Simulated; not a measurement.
# linear Ru chain: one chain at several levels of theory, part 2 of 4

Aim: how far do the period, the moment and the conductance of the linear Ru chain depend on the functional, the datasets and spin-orbit coupling, and at what cost?

DFT PBE, plane waves, PAW; relaxation of a chain's period (the session's first sound run).

So far. Step 2 (Relaxation of atoms and period, level PBE, cutoff 420 …): The cell's length comes to 2.200 Å with an absolute moment of 0.97 μB a cell. That is -19 % against the start, more than a small adjustment.

### Step 3. Bands of the perfect wire, level PBE, cutoff 420 eV

This step: DFT PBE, plane waves, PAW; channels and complex bands of a perfect chain.

At the relaxed period the Bloch states of the perfect chain are found at each energy: those that move forward count the open channels, and those that decay describe how a disturbance dies away inside the wire itself. An energy step of 0.035 eV is under the 0.039 eV that the program asks for its thermal average at 300 K.

Input file input.yaml:

```yaml
crystal:
  lattice:
    - [7.5, 0.0, 0.0]
    - [0.0, 7.5, 0.0]
    - [0.0, 0.0, 2.2000479995]
  atoms:
    - { symbol: Ru, position: [0.5, 0.5, 0.0], spin: 0.7 }
magnetization:
  spin_polarized: true
kpoints:
  mp_grid: { grid: [1, 1, 37] }
  band_path: { path: ["Γ", Z], npoints: 60 }
scf:
  occupations: { method: fermi_dirac, width: 0.05 }
hamiltonian:
  xc: pbe
output:
  transmission:
    e_range: [-2, 2]
    de: 0.035
    kmesh: [1, 1]
    reduced_basis: true
    leads: [[0, 0]]
  dos: { projected: true, e_range: [-6, 4] }
  write_potential: true
  write_density: true
  volumetric_format: npy
  elf: true
```

Started as:

```console
dft run input.yaml --threads 4 --pin off --max-ram 8192MiB --backend cpu --events-out ev --progress --plain --runs-dir out
```

Numbers of over 12 decimals in the logs are rounded to 6 here.

The program printed:

```text
[...]
Crystal: 1 atoms, lattice volume = 123.753 Å³
Basis set: ecut = 420 eV, 2447 PW (Γ)
Bands: 13, of which v1, the nominal top of the filled ones, is band 8 counted from 1 (7 counted from 0)
Symmetry: 16 space group operations
[...]
k-points: 19 of 37
[...]
Starting moments: Σ|m| = 0.7 μB on 1 of 1 site
[...]
SCF iter  11: F=-5874.690210 eV  HF=-5874.690210 eV  |F-HF|=4.23e-10  |Δ(HF+E_count)|=   1.65e-9  Δρ=5.84e-7 (↑5.84e-7 ↓5.06e-7)  dr2=5.37e-11  dr2_m=2.99e-10  M=1.063 μB ∫|m|=1.064 μB  ethr=2.32e-11  ⟨swp⟩=1.8  Hψ=1477  notcnv=0
SCF 1 converged in 11 iterations: F = -5874.690210 eV  dr2 = 5.37e-11
[...]
transmission: 6 of 36 steps passed
transmission: 9 of 36 steps passed
[...]
transmission: 36 of 36 steps passed
WARN: The output density's exchange-correlation potential varies sharply where the density is thin. Do not read a vacuum level from v_tot or v_xc, or from such a field of the output density. On a cell that repeats whose density bears no net charge and no dipole along the vacuum's axis use v_es (v_loc + v_h of the components); under efield.dipole_correction with no amplitude use v_es + v_field, which holds any externa [...]
NSCF: frozen V_eff on 61 k-points
SCF converged after 11 iterations
Magnetization: 1.0628 μB (8.5314 up, 7.4686 down)
Absolute magnetization: 1.0642 μB (∫|ρ↑−ρ↓|, with the PAW one-centre terms)
[...]
Per-site moments (μB) at R_I (Å): [(0.758272, 0.907520)]
Free energy (F): -5874.690210 eV
[...]
Internal energy: -5874.673040 eV  (E = F + TS)
E sigma→0 (E₀):  -5874.681625 eV
Entropy (-TS):   -0.017170 eV (-17.170 meV/atom)
Fermi energy:    -1.914152 eV
[...]
--- Band table (eV; the first three rows and the last of 38) ---
  k-point 0 ↑: bands = [... 4 lower, -7.9178, -3.8096, -3.8033, -3.4128, 0.3267, 0.3267, 0.7748, 0.7748, ... 1 higher]
  k-point 1 ↑: bands = [... 4 lower, -7.8556, -3.7994, -3.7931, -3.3920, 0.0909, 0.0909, 0.9740, 0.9740, ... 1 higher]
  k-point 2 ↑: bands = [... 4 lower, -7.6704, -3.7688, -3.7627, -3.3297, -0.3179, -0.3179, 1.2783, 1.2783, ... 1 higher]
  k-point 18 ↓: bands = [... 4 lower, -5.9220, -5.9220, -1.1603, -1.1584, 0.3543, 4.4927, 8.8598, 8.8598, ... 1 higher]
--- Transmission ---
  basis      : 497 plane waves across, 3 finite elements along
  points     : 1, standing for a mesh of 1 x 1
  filling    : by the input's occupations and mesh, since the crystals that have channels conduct as metals do. If one of these is a semiconductor, that mesh has misplaced its level
  energies   : 115 from -2.000000 to 1.990000 eV about the Fermi level, 0.035000 eV apart; the leads are filled to 0.000000 eV, and channels, transmission and decay are at -0.005000 eV
  crystal 0  : Ru1, at the sites [0, 0], period 2.2000 Å: whole cells are its period
    offset         : up to 0.0000 Å between an atom of the period and one for which it stands
    filled         : 6.3 meV over the level at which it is neutral
    channels       : 4.000000e0 up, 6.000000e0 down
    conductance    : 6.8873e14 S/m² at 300 K; may be off by some 0.0 % by where its bands' edges are placed, 0.0 % from the distance to neutral
```

Elapsed: 20 s, on 4 threads of Arm Neoverse V1, shared host; peak memory 0.46 GiB.

This step gave:

```
energy at zero smearing                                   : -5874.6816 eV
total moment                                              : 1.063 μB
absolute moment                                           : 1.064 μB
channels at the energy nearest the Fermi level, spin up   : 4
channels at the energy nearest the Fermi level, spin down : 6
conductance of the lead as this run defines it            : 5.000 G₀
band gap                                                  : 0 eV
```

Open channels of the lead against energy, zero at the Fermi level:

| energy (eV) | spin up | spin down |
| --- | --- | --- |
| -2.000 | 3 | 3 |
| -1.895 | 4 | 3 |
| -1.790 | 5 | 3 |
| -1.685 | 5 | 3 |
| -1.615 | 5 | 3 |
| -1.510 | 5 | 3 |
| -1.405 | 6 | 3 |
| -1.300 | 6 | 3 |
| -1.195 | 6 | 3 |
| -1.090 | 6 | 4 |
| -0.985 | 6 | 6 |
| -0.915 | 6 | 6 |
| -0.810 | 6 | 6 |
| -0.705 | 6 | 6 |
| -0.600 | 6 | 6 |
| -0.495 | 6 | 6 |
| -0.390 | 6 | 6 |
| -0.285 | 6 | 6 |
| -0.215 | 4 | 6 |
| -0.110 | 4 | 6 |
| -0.005 | 4 | 6 |
| 0.100 | 4 | 6 |
| 0.205 | 4 | 6 |
| 0.310 | 4 | 6 |
| 0.415 | 4 | 6 |
| 0.485 | 4 | 6 |
| 0.590 | 4 | 6 |
| 0.695 | 4 | 6 |
| 0.800 | 4 | 4 |
| 0.905 | 4 | 4 |
| 1.010 | 4 | 4 |
| 1.115 | 4 | 4 |
| 1.185 | 4 | 4 |
| 1.290 | 4 | 4 |
| 1.395 | 4 | 4 |
| 1.500 | 4 | 4 |
| 1.605 | 3 | 4 |
| 1.710 | 3 | 4 |
| 1.815 | 3 | 4 |
| 1.885 | 3 | 4 |

Spin up; the slowest values at each energy, most degenerate partners merged, listed up to 1.5 1/Å. The Im kz of the slowest decaying states by energy, zero at the Fermi level:

| energy (eV) | decay 1 (Å⁻¹) | decay 2 (Å⁻¹) | decay 3 (Å⁻¹) | decay 4 (Å⁻¹) |
| --- | --- | --- | --- | --- |
| -2.000 | 0.244 | 0.252 | 0.382 | 1.28 |
| -1.790 | 0.290 | 1.26 | 1.32 | 1.45 |
| -1.615 | 0.183 | 1.24 | 1.30 | 1.43 |
| -1.405 | 1.22 | 1.28 | 1.41 | - |
| -1.195 | 1.19 | 1.26 | 1.39 | - |
| -0.985 | 1.17 | 1.23 | 1.37 | - |
| -0.810 | 1.15 | 1.22 | 1.35 | - |
| -0.600 | 1.13 | 1.19 | 1.33 | - |
| -0.390 | 1.10 | 1.17 | 1.31 | 1.49 |
| -0.215 | 0.120 | 0.120 | 1.08 | 1.15 |
| -0.005 | 0.313 | 0.314 | 1.06 | 1.12 |
| 0.205 | 0.416 | 0.417 | 1.03 | 1.10 |
| 0.415 | 0.492 | 0.492 | 1.00 | 1.07 |
| 0.590 | 0.542 | 0.543 | 0.982 | 1.05 |
| 0.800 | 0.593 | 0.594 | 0.954 | 1.02 |
| 1.010 | 0.637 | 0.637 | 0.926 | 0.995 |
| 1.185 | 0.668 | 0.668 | 0.902 | 0.971 |
| 1.395 | 0.701 | 0.702 | 0.873 | 0.942 |
| 1.605 | 0.0733 | 0.731 | 0.731 | 0.844 |
| 1.815 | 0.175 | 0.757 | 0.758 | 0.814 |

Spin down; the slowest values at each energy, most degenerate partners merged, listed up to 1.5 1/Å. Table of Im kz of the slowest decaying states by energy, zero at the Fermi level:

| energy (eV) | decay 1 (Å⁻¹) | decay 2 (Å⁻¹) | decay 3 (Å⁻¹) | decay 4 (Å⁻¹) |
| --- | --- | --- | --- | --- |
| -2.000 | 0.518 | 0.695 | 0.701 | 1.30 |
| -1.790 | 0.454 | 0.622 | 0.629 | 1.28 |
| -1.615 | 0.393 | 0.552 | 0.559 | 1.26 |
| -1.405 | 0.304 | 0.450 | 0.458 | 1.24 |
| -1.195 | 0.175 | 0.309 | 0.319 | 1.21 |
| -0.985 | 1.19 | 1.24 | 1.38 | - |
| -0.810 | 1.17 | 1.22 | 1.37 | - |
| -0.600 | 1.15 | 1.20 | 1.35 | - |
| -0.390 | 1.12 | 1.18 | 1.32 | 1.50 |
| -0.215 | 1.10 | 1.16 | 1.31 | 1.48 |
| -0.005 | 1.08 | 1.13 | 1.28 | 1.46 |
| 0.205 | 1.05 | 1.11 | 1.26 | 1.44 |
| 0.415 | 1.02 | 1.08 | 1.24 | 1.42 |
| 0.590 | 1.00 | 1.06 | 1.22 | 1.41 |
| 0.800 | 0.126 | 0.128 | 0.975 | 1.03 |
| 1.010 | 0.304 | 0.305 | 0.947 | 1.01 |
| 1.185 | 0.388 | 0.389 | 0.924 | 0.983 |
| 1.395 | 0.464 | 0.464 | 0.894 | 0.954 |
| 1.605 | 0.523 | 0.523 | 0.865 | 0.924 |
| 1.815 | 0.572 | 0.572 | 0.834 | 0.893 |

The electronic bands at the labelled points (eV, zero at the Fermi level):

| point | up 7 | up 8 | up 9 | up 10 | down 7 | down 8 | down 9 | down 10 |
| --- | --- | --- | --- | --- | --- | --- | --- | --- |
| Γ | -1.89 | -1.50 | 2.24 | 2.24 | -1.02 | -1.00 | 2.77 | 2.77 |
| halfway | -1.69 | -1.13 | -1.13 | 0.52 | -1.14 | -0.20 | -0.20 | 0.82 |
| Z | -0.25 | -0.25 | 1.56 | 6.31 | 0.76 | 0.76 | 2.28 | 6.44 |

Site moment by atom:

| atom | site moment (μB) |
| --- | --- |
| Ru1 | 0.758 |

Spin density in the ca plane at fractional y = 0.500, with atoms of Ru within 0.2 Å of it.

Values in e/Å³, 24 rows by 12 columns, each cell a mean:
```
0.00 0.00 0.00 0.00 0.00 0.00 0.00 0.00 0.00 0.00 0.00 0.00
0.00 0.00 0.00 0.00 0.00 0.00 0.00 0.00 0.00 0.00 0.00 0.00
0.00 0.00 0.00 0.00 0.00 0.00 0.00 0.00 0.00 0.00 0.00 0.00
0.00 0.00 0.00 0.00 0.00 0.00 0.00 0.00 0.00 0.00 0.00 0.00
0.00 0.00 0.00 0.00 0.00 0.00 0.00 0.00 0.00 0.00 0.00 0.00
0.00 0.00 0.00 0.00 0.00 0.00 0.00 0.00 0.00 0.00 0.00 0.00
0.01 0.01 0.01 0.01 0.00 0.00 0.00 0.00 0.00 0.01 0.01 0.01
0.04 0.03 0.03 0.02 0.01 0.00 0.00 0.00 0.01 0.02 0.03 0.03
0.13 0.12 0.08 0.04 0.02 0.01 0.00 0.01 0.02 0.04 0.08 0.12
0.39 0.31 0.17 0.07 0.03 0.01 0.00 0.01 0.03 0.07 0.17 0.31
0.62 0.40 0.13 0.07 0.04 0.01 0.00 0.01 0.04 0.07 0.13 0.40
0.58 0.27 0.00 0.05 0.06 0.02 0.01 0.02 0.06 0.05 0.00 0.27
0.63 0.37 0.08 0.06 0.04 0.01 0.01 0.01 0.04 0.06 0.08 0.37
0.51 0.38 0.18 0.08 0.03 0.01 0.00 0.01 0.03 0.08 0.18 0.38
0.20 0.17 0.11 0.05 0.02 0.01 0.00 0.01 0.02 0.05 0.11 0.17
0.06 0.05 0.04 0.02 0.01 0.01 0.00 0.01 0.01 0.02 0.04 0.05
0.02 0.02 0.01 0.01 0.00 0.00 0.00 0.00 0.00 0.01 0.01 0.02
0.00 0.00 0.00 0.00 0.00 0.00 0.00 0.00 0.00 0.00 0.00 0.00
0.00 0.00 0.00 0.00 0.00 0.00 0.00 0.00 0.00 0.00 0.00 0.00
0.00 0.00 0.00 0.00 0.00 0.00 0.00 0.00 0.00 0.00 0.00 0.00
0.00 0.00 0.00 0.00 0.00 0.00 0.00 0.00 0.00 0.00 0.00 0.00
0.00 0.00 0.00 0.00 0.00 0.00 0.00 0.00 0.00 0.00 0.00 0.00
0.00 0.00 0.00 0.00 0.00 0.00 0.00 0.00 0.00 0.00 0.00 0.00
0.00 0.00 0.00 0.00 0.00 0.00 0.00 0.00 0.00 0.00 0.00 0.00
```
Columns run along c (2.2 Å), rows up along a (7.5 Å). Atoms in or near the plane, at fractional coordinates: Ru at (0.00, 0.50).

Valence density in the ca plane at fractional y = 0.500, with atoms of Ru within 0.2 Å of it. It is the smooth field of the valence electrons, not physical close to the nuclei.

Ten even steps from '_' (0 e/Å³) to '@' (10 e/Å³), each cell a mean:
```
________________________
________________________
________________________
________________________
________________________
________________________
________________________
________________________
________________________
----::..__________..::--
%%##++--..______..--++##
@@@@##++::..__..::++##@@
@@%%**==::..__..::==**%%
++==--::..______..::--==
....__________________..
________________________
________________________
________________________
________________________
________________________
________________________
________________________
________________________
________________________
```
Columns run along c (2.2 Å), rows up along a (7.5 Å). Atoms in or near the plane, at fractional coordinates: Ru at (0.00, 0.50).

Electrostatic potential energy in the ca plane at fractional y = 0.500, with atoms of Ru within 0.2 Å of it. With pseudopotentials it is smooth inside the atoms' cores, unlike the true potential.

Ten even steps from '0' (-96 eV) to '9' (3 eV), each cell a mean:
```
999999999999
999999999999
999999999999
999999999999
999999999999
999999999999
999999999999
999999999999
888999999988
445788988754
001368886310
000257875200
000357875300
224578887542
777899999877
999999999999
999999999999
999999999999
999999999999
999999999999
999999999999
999999999999
999999999999
999999999999
```
Columns run along c (2.2 Å; values clipped at the 3rd and 97th percentile), rows up along a (7.5 Å). Atoms in or near the plane, at fractional coordinates: Ru at (0.00, 0.50).

By hand: the program gives 6.8873 × 10^14 S/m² over the cell's cross-section of 56.25 Å² = 5.625 × 10^-19 m², so one cell conducts 3.874 × 10^-4 S. Divided by G0 = 2e²/h = 7.748 × 10^-5 S this is 5.00 G0, a resistance of 2.58 kΩ.

At the computed energy nearest the Fermi level there are 4 spin-up and 6 spin-down channels, and the thermal average gives 5.00 G₀.

### Step 4. The relaxed wire

This step: DFT PBEsol, plane waves, PAW; relaxation of a chain's period.

The relaxation is repeated under another functional. PBEsol weakens PBE's gradient terms and usually lands between LDA and PBE.

input.yaml, the sections that differ from step 3:

```yaml
crystal:
  lattice:
    - [7.5, 0.0, 0.0]
    - [0.0, 7.5, 0.0]
    - [0.0, 0.0, 2.7156]
  atoms:
    - { symbol: Ru, position: [0.5, 0.5, 0.0], spin: 2.0 }
kpoints:
  mp_grid: { grid: [1, 1, 30] }
hamiltonian:
  xc: pbesol
relax:
  cell: { fix: [a, b, alpha, beta, gamma] }
  max_steps: 60
# magnetization, scf: as in step 3
# output: removed
```

The program printed:

```text
[...]
Crystal: 1 atoms, lattice volume = 152.752 Å³
Basis set: ecut = 420 eV, 3033 PW (Γ), exchange–correlation on 108×108×40 points (8 copies of the dense FFT grid, shifted against one another)
Bands: 13, of which v1, the nominal top of the filled ones, is band 8 counted from 1 (7 counted from 0)
Symmetry: 16 space group operations
[...]
-0.175380       0.000000      -0.000000
        0.000000      -0.175380       0.000000
       -0.000000       0.000000       0.010260
  P = ⅓ Tr σ = -0.1135 GPa (-1.135 kbar)
--- Relaxed structure (7 steps of the walk, 7 accepted, 1 SCFs on fresh bases) ---
[...]
cell:  # Å, volume = 122.1397 Å³
    - [7.5, 0, 0]
    - [0, 7.5, 0]
    - [0, 0, 2.171373]
  atoms:
    - { symbol: Ru, position: [0.5, 0.5, 0.0] }
[key lines of the parts left out:]
SCF converged after 7 iterations
Magnetization: 0.9094 μB (8.4547 up, 7.5453 down)
Free energy (F): -5811.979022 eV
Fermi energy:    -1.941634 eV
```

Wall time 11 s (4 threads); peak memory 0.42 GiB; 40 s of CPU time.

Relaxation path:

| step | energy less that of the first step (eV) | largest force component (eV/Å) | pressure (GPa) | volume (Å³) |
| --- | --- | --- | --- | --- |
| 1 | 0.0000 | 0.0000 | -1.68 | 152.75 |
| 2 | -0.2285 | 0.0000 | -2.28 | 145.31 |
| 3 | -0.5962 | 0.0000 | -2.78 | 137.86 |
| 4 | -0.9255 | 0.0000 | -2.05 | 130.41 |
| 5 | -1.0964 | 0.0000 | -0.39 | 122.97 |
| 6 | -1.0980 | 0.0000 | 0.03 | 121.74 |
| 7 | -1.0986 | 0.0000 | -0.11 | 122.14 |
| 8* | -1.0969 | 0.0000 | -0.11 | 122.14 |

Relaxation steps marked * repeat the geometry before them on a plane-wave basis chosen anew for their cell, so energy and pressure can jump there.

| cell as run | before | after | change |
| --- | --- | --- | --- |
| c (Å) | 2.716 | 2.171 | -20.0 % |

Final coordinates:

```cif
data_structure
_symmetry_space_group_name_H-M 'P 1'
_symmetry_Int_Tables_number 1
_cell_length_a 7.5000
_cell_length_b 7.5000
_cell_length_c 2.1714
_cell_angle_alpha 90.000
_cell_angle_beta 90.000
_cell_angle_gamma 90.000
_cell_volume 122.14
loop_
_atom_site_label
_atom_site_type_symbol
_atom_site_fract_x
_atom_site_fract_y
_atom_site_fract_z
_atom_site_occupancy
Ru1 Ru 0.50000 0.50000 0.00000 1
```

The cell's length comes to 2.171 Å, -1.3 % against the first run, with an absolute moment of 0.91 μB a cell. That is -20 % against the start, more than a small adjustment.

The cell shrank by 20.0 % in its periodic edges.

### Step 5. Bands of the perfect wire, level PBEsol, cutoff 420 eV

This step: DFT PBEsol, plane waves, PAW; channels and complex bands of a perfect chain.

The channels are counted again under PBEsol, at the period that it gave.

input.yaml, the sections that differ from step 4:

```yaml
crystal:
  lattice:
    - [7.5, 0.0, 0.0]
    - [0.0, 7.5, 0.0]
    - [0.0, 0.0, 2.1713728289]
  atoms:
    - { symbol: Ru, position: [0.5, 0.5, 0.0], spin: 0.65 }
kpoints:
  mp_grid: { grid: [1, 1, 37] }
  band_path: { path: ["Γ", Z], npoints: 60 }
output:
  transmission:
    e_range: [-2, 2]
    de: 0.035
    kmesh: [1, 1]
    reduced_basis: true
    leads: [[0, 0]]
  dos: { projected: true, e_range: [-6, 4] }
# magnetization, scf, hamiltonian: as in step 4
# relax: removed
```

The program printed:

```text
[...]
Crystal: 1 atoms, lattice volume = 122.140 Å³
Basis set: ecut = 420 eV, 2407 PW (Γ)
Bands: 13, of which v1, the nominal top of the filled ones, is band 8 counted from 1 (7 counted from 0)
Symmetry: 16 space group operations
[...]
k-points: 19 of 37
[...]
Starting moments: Σ|m| = 0.65 μB on 1 of 1 site
[...]
--- Transmission ---
  basis      : 497 plane waves across, 3 finite elements along
  points     : 1, standing for a mesh of 1 x 1
[...]
crystal 0  : Ru1, at the sites [0, 0], period 2.1714 Å: whole cells are its period
[...]
filled         : 11.9 meV over the level at which it is neutral
    channels       : 4.000000e0 up, 6.000000e0 down
[...]
[key lines of the parts left out:]
SCF converged after 19 iterations
Magnetization: 1.0085 μB (8.5042 up, 7.4958 down)
Free energy (F): -5811.978282 eV
Fermi energy:    -1.965758 eV
```

Elapsed: 21 s, on 4 threads; peak memory 0.46 GiB.

At the computed energy nearest the Fermi level there are 4 spin-up and 6 spin-down channels, and the thermal average gives 5.00 G₀.

### Step 6. The relaxed wire

This step: DFT LDA, plane waves, PAW; relaxation of a chain's period.

The relaxation is repeated under another functional. LDA has no gradient terms and tends to overbind, so it marks the short end of the likely bond lengths.

input.yaml, the sections that differ from step 5:

```yaml
crystal:
  lattice:
    - [7.5, 0.0, 0.0]
    - [0.0, 7.5, 0.0]
    - [0.0, 0.0, 2.7156]
  atoms:
    - { symbol: Ru, position: [0.5, 0.5, 0.0], spin: 2.0 }
kpoints:
  mp_grid: { grid: [1, 1, 30] }
hamiltonian:
  xc: lda
relax:
  cell: { fix: [a, b, alpha, beta, gamma] }
  max_steps: 60
# magnetization, scf: as in step 5
# output: removed
```

The program printed:

```text
[...]
Crystal: 1 atoms, lattice volume = 152.752 Å³
Basis set: ecut = 420 eV, 3033 PW (Γ)
Bands: 13, of which v1, the nominal top of the filled ones, is band 8 counted from 1 (7 counted from 0)
Symmetry: 16 space group operations
[...]
k-points: 16 of 30
[...]
Starting moments: Σ|m| = 2 μB on 1 of 1 site
[...]
-0.188735      -0.000000      -0.000000
       -0.000000      -0.188735      -0.000000
       -0.000000      -0.000000       0.010439
  P = ⅓ Tr σ = -0.1223 GPa (-1.223 kbar)
--- Relaxed structure (8 steps of the walk, 8 accepted, 1 SCFs on fresh bases) ---
[...]
cell:  # Å, volume = 120.2891 Å³
    - [7.5, 0, 0]
    - [0, 7.5, 0]
    - [0, 0, 2.138473]
  atoms:
    - { symbol: Ru, position: [0.5, 0.5, 0.0] }
[key lines of the parts left out:]
SCF converged after 8 iterations
Magnetization: 0.0000 μB (8.0000 up, 8.0000 down)
Free energy (F): -5753.549253 eV
Fermi energy:    -2.192628 eV
```

The job ended after 11 s (4 threads; peak memory 0.39 GiB; 41 s of CPU time).

Step by step:

| step | energy less that of the first step (eV) | largest force component (eV/Å) | pressure (GPa) | volume (Å³) |
| --- | --- | --- | --- | --- |
| 1 | 0.0000 | 0.0000 | -2.05 | 152.75 |
| 2 | -0.3487 | 0.0000 | -3.27 | 145.31 |
| 3 | -0.7865 | 0.0000 | -3.15 | 137.86 |
| 4 | -1.1638 | 0.0000 | -2.45 | 130.47 |
| 5 | -1.3987 | 0.0000 | -1.12 | 123.02 |
| 6 | -1.4111 | 0.0000 | 0.71 | 118.44 |
| 7 | -1.4250 | 0.0000 | -0.22 | 120.53 |
| 8 | -1.4252 | 0.0000 | -0.12 | 120.29 |
| 9* | -1.4245 | 0.0000 | -0.12 | 120.29 |

Relaxation steps marked * repeat the geometry before them on a plane-wave basis chosen anew for their cell, so energy and pressure can jump there.

| cell as run | before | after | change |
| --- | --- | --- | --- |
| c (Å) | 2.716 | 2.138 | -21.3 % |

The relaxed structure:

```cif
data_structure
_symmetry_space_group_name_H-M 'P 1'
_symmetry_Int_Tables_number 1
_cell_length_a 7.5000
_cell_length_b 7.5000
_cell_length_c 2.1385
_cell_angle_alpha 90.000
_cell_angle_beta 90.000
_cell_angle_gamma 90.000
_cell_volume 120.29
loop_
_atom_site_label
_atom_site_type_symbol
_atom_site_fract_x
_atom_site_fract_y
_atom_site_fract_z
_atom_site_occupancy
Ru1 Ru 0.50000 0.50000 0.00000 1
```

The cell's length comes to 2.138 Å, -2.8 % against the first run, with no moment. That is -21 % against the start, more than a small adjustment.

The cell shrank by 21.3 % in its periodic edges.

(Continued in part 3 of 4.)

[Logs are printed without paths, hosts, clocks, repeated set-up lines and the standing remarks that a program may print on its own settings, such as how far it seeks lower states.]

[Hosts, paths, dates, database ids (printed as entryN), source tags and the programs' standing remarks are cut or masked in the printed files.]
